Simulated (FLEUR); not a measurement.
# Magnetic state of CoO from several starts

Aim: find out whether CoO carries moments, and which collinear order costs least.

Main program and level: FLEUR MaX-R8.1; PBEsol; all-electron FLAPW, Dirac cores, scalar-relativistic bands.

## (1) The structure

The structure is cubic, space group Fm-3m (No. 225). The conventional cell has a = 4.263 Å, b = 4.263 Å, c = 4.263 Å, α = 90.00°, β = 90.00°, γ = 90.00°. Co has 6 O at 2.13 Å nearest. O has 6 Co at 2.13 Å nearest. Farther neighbours and most contacts between anions are not listed.

## (2) Run 1 (ferro +)

The parallel start is the test of whether parallel moments hold.

inpgen writes inp.xml from crystal.txt; cutoffs, mixing, functional, smearing and local orbitals are then set in the file. The k list default-1 (kpts.xml, not shown) is a Γ-centred 8×8×8 mesh; where the ranks do not divide the number of points, some are split in two of half the weight.

Contents of inp.xml:

```
<?xml version="1.0" encoding="UTF-8" standalone="no"?>
<fleurInput fleurInputVersion="0.39">
   <comment>
      CoO
   </comment>
   <calculationSetup>
      <cutoffs Kmax="4.23" Gmax="12.7" GmaxXC="12.7" numbands="0"/>
      <scfLoop itmax="130" minDistance="0.00002" maxIterBroyd="15" imix="Anderson" alpha="0.05" precondParam="0.0" spinf="2.0" sdNocoIR="T"/>
      <coreElectrons ctail="T" frcor="F" kcrel="0" coretail_lmax="0"/>
      <xcFunctional name="PBEs" relativisticCorrections="F"/>
      <magnetism jspins="2"/>
      <soc l_soc="F" theta="0.0" phi="0.0" spav="F"/>
      <expertModes spex="0" secvar="F"/>
      <geometryOptimization l_f="F" forcealpha="1.0" forcemix="BFGS" epsdisp="0.00001" epsforce="0.00001"/>
      <ldaU l_linMix="F" mixParam="0.05" spinf="1.0"/>
   </calculationSetup>
   <cell>
      <bzIntegration valenceElectrons="23.0" mode="hist" fermiSmearingEnergy="0.00110248">
         <kPointListSelection listName="default-1"/>
         <xi:include xmlns:xi="http://www.w3.org/2001/XInclude" href="kpts.xml"> </xi:include>
      </bzIntegration>
      <xi:include xmlns:xi="http://www.w3.org/2001/XInclude" href="sym.xml"> </xi:include>
      <bulkLattice scale="1.0">
         <bravaisMatrix>
            <row-1>    0.0000000000000000     4.0279512345848998     4.0279512345848998</row-1>
            <row-2>    4.0279512345848998     0.0000000000000000     4.0279512345848998</row-2>
            <row-3>    4.0279512345848998     4.0279512345848998     0.0000000000000000</row-3>
         </bravaisMatrix>
      </bulkLattice>
   </cell>
   <atomSpecies>
      <species name="Cobalt (Co3.000" element="Co" atomicNumber="27">
         <mtSphere radius="2.51" gridPoints="829" logIncrement="0.015"/>
         <atomicCutoffs lmax="10" lnonsphr="8"/>
         <electronConfig flipSpins="F">
            <coreConfig>(1s1/2) (2s1/2) (2p1/2) (2p3/2)</coreConfig>
            <valenceConfig>(3s1/2) (3p1/2) (3p3/2) (4s1/2) (3d3/2) (3d5/2)</valenceConfig>
            <stateOccupation state="(3d3/2)" spinUp="2.0" spinDown="0.8"/>
            <stateOccupation state="(3d5/2)" spinUp="3.0" spinDown="1.2"/>
         </electronConfig>
         <energyParameters s="4" p="4" d="3" f="4"/>
         <lo type="SCLO" l="0" n="3" eDeriv="0"/>
         <lo type="SCLO" l="1" n="3" eDeriv="0"/>
      </species>
      <species name="Oxygen (O)" element="O" atomicNumber="8">
         <mtSphere radius="1.42" gridPoints="471" logIncrement="0.022"/>
         <atomicCutoffs lmax="6" lnonsphr="4"/>
         <electronConfig flipSpins="F">
            <coreConfig>(1s1/2)</coreConfig>
            <valenceConfig>(2s1/2) (2p1/2) (2p3/2)</valenceConfig>
            <stateOccupation state="(2p1/2)" spinUp="0.666667" spinDown="0.666667"/>
            <stateOccupation state="(2p3/2)" spinUp="1.333333" spinDown="1.333333"/>
         </electronConfig>
         <energyParameters s="2" p="2" d="3" f="4"/>
      </species>
   </atomSpecies>
   <atomGroups>
      <atomGroup species="Cobalt (Co3.000">
         <relPos label="                   1">.0000000000 .0000000000 .0000000000</relPos>
         <force calculate="T" relaxXYZ="TTT"/>
      </atomGroup>
      <atomGroup species="Oxygen (O)">
         <relPos label="                   2">1.000/2.000 1.000/2.000 1.000/2.000</relPos>
         <force calculate="T" relaxXYZ="TTT"/>
      </atomGroup>
   </atomGroups>
   <output dos="F" band="F" slice="F">
      <bandDOS minEnergy="-.5*Htr" maxEnergy="0.5*Htr" sigma="0.015" storeEVData="T"/>
      <plotting iplot="0" polar="F">
         <plot TwoD="T" vec1="  1.0  0.0  0.0" vec2="  0.0  1.0  0.0" vec3="  0.0  0.0  1.0" zero="  0.0  0.0  0.0" file="plot"/>
      </plotting>
      <moessbauerParams electricFieldGradient="F" isomerShift="F" coreHyperfine="F" valenceHyperfine="F"/>
   </output>
</fleurInput>
```

Contents of crystal.txt:

```
CoO
&input film=F cartesian=F /
0.00000000000  2.13150000000  2.13150000000
2.13150000000  0.00000000000  2.13150000000
2.13150000000  2.13150000000  0.00000000000
1.8897261246
1.0 1.0 1.0

2
27 0.00000000000  0.00000000000  0.00000000000 : 3.000
8 0.50000000000  0.50000000000  0.50000000000

&kpt div1=8 div2=8 div3=8 gamma=T /
```

Started as:

```bash
$ OMP_NUM_THREADS=1 inpgen -f crystal.txt > inpgen.log  # inp.xml is then edited as shown
$ OMP_NUM_THREADS=1 mpirun -n 4 fleur_MPI > fleur.log
```

Output:

```text
Welcome to FLEUR        (www.flapw.de)
      MaX-Release 8.1          (www.max-centre.eu)

 ========== k-point set info ==========
 Selected k-point list: default-1
 k-point list type: mesh
 0 x 0 x 0
 Number of k points: 32

 ------------Calculation Setup---------------------------
 Number of MPI-tasks      :            4
 Number of PE/node        :            4
 Number of OMP-threads    :            1
 k-points in parallel     :            4
 pe's per k-point         :            1
 No of k-point loops      :            8
 Eigenvalue solver        :       lapack
 Number of basis functions:          188
 Approximate size of matrices (H+S) per k-point:         0.001 GB
 --------------------------------------------------------
 Iteration:     1   Distance:      23.29090642 me/bohr^3
 Iteration:     2   Distance:      20.33491958 me/bohr^3
 Iteration:     3   Distance:      14.28828591 me/bohr^3
 Iteration:     4   Distance:      13.44347435 me/bohr^3
 Iteration:     5   Distance:       8.18422993 me/bohr^3
 Iteration:     6   Distance:       7.07800174 me/bohr^3
 Iteration:     7   Distance:       2.78309989 me/bohr^3
 Iteration:     8   Distance:       2.35087461 me/bohr^3
 Iteration:     9   Distance:       0.91600647 me/bohr^3
 Iteration:    10   Distance:       0.74045063 me/bohr^3
 Iteration:    11   Distance:       0.52052797 me/bohr^3
 Iteration:    12   Distance:       0.21388543 me/bohr^3
 Iteration:    13   Distance:       0.22204564 me/bohr^3
 Iteration:    14   Distance:       0.09435949 me/bohr^3
 Iteration:    15   Distance:       0.02350571 me/bohr^3
 Iteration:    16   Distance:       0.02160001 me/bohr^3
 Iteration:    17   Distance:       0.01345726 me/bohr^3
 Iteration:    18   Distance:       0.00816523 me/bohr^3
 Iteration:    19   Distance:       0.00241795 me/bohr^3
 Iteration:    20   Distance:       0.00470267 me/bohr^3
 Iteration:    21   Distance:       0.00255494 me/bohr^3
 Iteration:    22   Distance:       0.00015738 me/bohr^3
 Iteration:    23   Distance:       0.00022503 me/bohr^3
 Iteration:    24   Distance:       0.00008945 me/bohr^3
 Iteration:    25   Distance:       0.00001696 me/bohr^3

 ********************************************************************
 Run finished successfully
 Stop message:
   all done
 ********************************************************************

--- out.xml (last complete iteration) ---
<iteration numberForCurrentRun="   25" overallNumber="   25">
         <energyParameters units="Htr">
            <atomicEP atomType="1" spin="1" branch="4s" branchLowest="-3.23" branchHighest="1.28" value="0.1874550082"/>
            <atomicEP atomType="1" spin="1" branch="4p" branchLowest="-1.89" branchHighest="1.80" value="0.3320391893"/>
            <atomicEP atomType="1" spin="1" branch="3d" branchLowest="-9.99" branchHighest="0.27" value="0.2001223981"/>
            <atomicEP atomType="1" spin="1" branch="4f" branchLowest="-9.99" branchHighest="3.05" value="0.6544489763"/>
            <loAtomicEP atomType="1" spin="1" branch="3s" branchLowest="-32.44" branchHighest="-3.23" value="-3.2366976141"/>
            <loAtomicEP atomType="1" spin="1" branch="3p" branchLowest="-27.71" branchHighest="-1.89" value="-1.8924450968"/>
            <atomicEP atomType="2" spin="1" branch="2s" branchLowest="-18.27" branchHighest="0.84" value="-0.4506621114"/>
            <atomicEP atomType="2" spin="1" branch="2p" branchLowest="-9.99" branchHighest="1.20" value="-0.0063075330"/>
            <atomicEP atomType="2" spin="1" branch="3d" branchLowest="-9.99" branchHighest="5.94" value="0.2741440259"/>
            <atomicEP atomType="2" spin="1" branch="4f" branchLowest="-9.99" branchHighest="10.33" value="0.4342703590"/>
            <atomicEP atomType="1" spin="2" branch="4s" branchLowest="-3.12" branchHighest="1.34" value="0.1936674909"/>
            <atomicEP atomType="1" spin="2" branch="4p" branchLowest="-1.78" branchHighest="1.87" value="0.3317239788"/>
            <atomicEP atomType="1" spin="2" branch="3d" branchLowest="-9.99" branchHighest="0.38" value="0.2866410515"/>
            <atomicEP atomType="1" spin="2" branch="4f" branchLowest="-9.99" branchHighest="3.11" value="0.6495087199"/>
            <loAtomicEP atomType="1" spin="2" branch="3s" branchLowest="-32.39" branchHighest="-3.12" value="-3.1251735790"/>
            <loAtomicEP atomType="1" spin="2" branch="3p" branchLowest="-27.67" branchHighest="-1.78" value="-1.7836028726"/>
            <atomicEP atomType="2" spin="2" branch="2s" branchLowest="-18.26" branchHighest="0.87" value="-0.4291292906"/>
            <atomicEP atomType="2" spin="2" branch="2p" branchLowest="-9.99" branchHighest="1.24" value="0.0102831112"/>
            <atomicEP atomType="2" spin="2" branch="3d" branchLowest="-9.99" branchHighest="5.97" value="0.2858437020"/>
            <atomicEP atomType="2" spin="2" branch="4f" branchLowest="-9.99" branchHighest="10.36" value="0.4459535369"/>
         </energyParameters>
         <bandgap value="0.0163930804" units="eV"/>
         <sumValenceSingleParticleEnergies value="-15.6939410736" units="Htr"/>
         <FermiEnergy value="0.3157762579" units="Htr"/>
         <valenceDensity>
            <mtCharges spin="1">
               <mtCharge atomType="1" total="9.4554287" s="1.1907864" p="3.2393552" d="4.9429650" f="0.0571239"/>
               <mtCharge atomType="2" total="2.4051400" s="0.7197528" p="1.6801534" d="0.0045878" f="0.0005428"/>
            </mtCharges>
            <mtCharges spin="2">
               <mtCharge atomType="1" total="6.8413283" s="1.1679127" p="3.2204247" d="2.3795174" f="0.0526119"/>
               <mtCharge atomType="2" total="2.1021481" s="0.6893129" p="1.4092761" d="0.0031551" f="0.0003573"/>
            </mtCharges>
            <spinDependentCharge spin="1" total="12.9743010" interstitial="1.1137323" mtSpheres="11.8605687"/>
            <spinDependentCharge spin="2" total="10.0256990" interstitial="1.0822226" mtSpheres="8.9434764"/>
            <totalCharge value="23.0000000000"/>
         </valenceDensity>
         <coreStates atomType="     1" atomicNumber=" 27" spin="1" kinEnergy="    623.9139047808" eigValSum="   -393.7136703400" lostElectrons=" 0.000000">
            <state n="1" l="0" j="0.5" energy="-278.1347309506" weight="1.0000000000"/>
            <state n="2" l="0" j="0.5" energy="-32.4420985073" weight="1.0000000000"/>
            <state n="2" l="1" j="0.5" energy="-28.0745549975" weight="1.0000000000"/>
            <state n="2" l="1" j="1.5" energy="-27.5311429423" weight="2.0000000000"/>
         </coreStates>
         <coreStates atomType="     1" atomicNumber=" 27" spin="2" kinEnergy="    624.4504509397" eigValSum="   -393.5351063857" lostElectrons=" 0.000000">
            <state n="1" l="0" j="0.5" energy="-278.1345470957" weight="1.0000000000"/>
            <state n="2" l="0" j="0.5" energy="-32.3876566337" weight="1.0000000000"/>
            <state n="2" l="1" j="0.5" energy="-28.0340732409" weight="1.0000000000"/>
            <state n="2" l="1" j="1.5" energy="-27.4894147077" weight="2.0000000000"/>
         </coreStates>
         <coreStates atomType="     2" atomicNumber="  8" spin="1" kinEnergy="     29.0235046170" eigValSum="    -18.2677447589" lostElectrons=" 0.000001">
            <state n="1" l="0" j="0.5" energy="-18.2677447589" weight="1.0000000000"/>
         </coreStates>
         <coreStates atomType="     2" atomicNumber="  8" spin="2" kinEnergy="     29.0423252283" eigValSum="    -18.2570660872" lostElectrons=" 0.000001">
            <state n="1" l="0" j="0.5" energy="-18.2570660872" weight="1.0000000000"/>
         </coreStates>
         <allElectronCharges>
            <spinDependentCharge spin="1" total="18.9743010" interstitial="1.1137326" mtSpheres="17.8605684"/>
            <spinDependentCharge spin="2" total="16.0256990" interstitial="1.0822229" mtSpheres="14.9434761"/>
            <totalCharge value="34.9999999989"/>
         </allElectronCharges>
         <magneticMomentsInMTSpheres units="muBohr">
            <globalMagMoment atomType="1" vec="0.00000   0.00000   2.61410"/>
            <localMagMoment atomType="1" vec="0.00000   0.00000   2.61410"/>
            <globalMagMoment atomType="2" vec="0.00000   0.00000   0.30299"/>
            <localMagMoment atomType="2" vec="0.00000   0.00000   0.30299"/>
         </magneticMomentsInMTSpheres>
         <moessbauerParams unitsHFF="kG" unitsIS="e/bohr^3" unitsEFG="Htr/bohr^2">
         </moessbauerParams>
         <totalEnergy value="    -1467.2223284897" units="Htr">
            <sumOfEigenvalues value="     -839.4675286454">
               <coreElectrons value="-823.7735875717"/>
               <valenceElectrons value="-15.6939410736"/>
            </sumOfEigenvalues>
            <densityCoulombPotentialIntegral value="-2239.3713165512"/>
            <densityEffectivePotentialIntegral value="-2326.7012003959"/>
            <chargeDenXCDenIntegral value="-66.7181772638"/>
            <FockExchangeEnergyValence value="0.0000000000"/>
            <FockExchangeEnergyCore value="0.0000000000"/>
            <atomTypeDependentContributions atomType="1">
               <electronNucleiInteractionDifferentMTs value="1668.6567673976"/>
               <MadelungTerm value="-8.2936994032"/>
            </atomTypeDependentContributions>
            <atomTypeDependentContributions atomType="2">
               <electronNucleiInteractionDifferentMTs value="86.1289965760"/>
               <MadelungTerm value="-4.9727013239"/>
            </atomTypeDependentContributions>
            <tkbTimesEntropy value="0.0004605324"/>
            <freeEnergy value="-1467.2227890221"/>
            <extrapolationTo0K value="-1467.2225587559"/>
         </totalEnergy>
         <densityConvergence units="me/bohr^3">
            <chargeDensity spin="1" distance="0.0000076732"/>
            <chargeDensity spin="2" distance="0.0000110421"/>
            <overallChargeDensity distance="0.0000085984"/>
            <spinDensity distance="0.0000169611"/>
         </densityConvergence>
      </iteration>
```

The job ended after 20 s (4 MPI ranks of Intel Xeon Platinum 8259CL at 2.50GHz (Skylake/Cascade Lake), shared host; peak memory 0.22 GiB; 76 s of CPU time).

Numbers from this step:

* free energy: -39925.1660 eV
* program's band gap on this mesh (in a metal only a level spacing): 0.01639 eV
* magnetization: 2.949 μB
* final state: ferromagnetic
* largest moment: 2.614 μB

After 25 cycles the largest moment stands at 2.61 μB.

(Continued in part 2 of 3.)

[Logs and program files are shortened in this print: banners, set-up blocks, solver, clock and traceback lines can be left out without a mark of their own.]

[Logs are printed without paths, hosts, clocks, repeated set-up lines and the standing remarks that a program may print on its own settings, such as how far it seeks lower states.]

[Hosts, paths, dates, database ids (printed as entryN), source tags and the programs' standing remarks are cut or masked in the printed files.]

[Where a cell is said to come from a database of computed structures, the database is the Materials Project.]
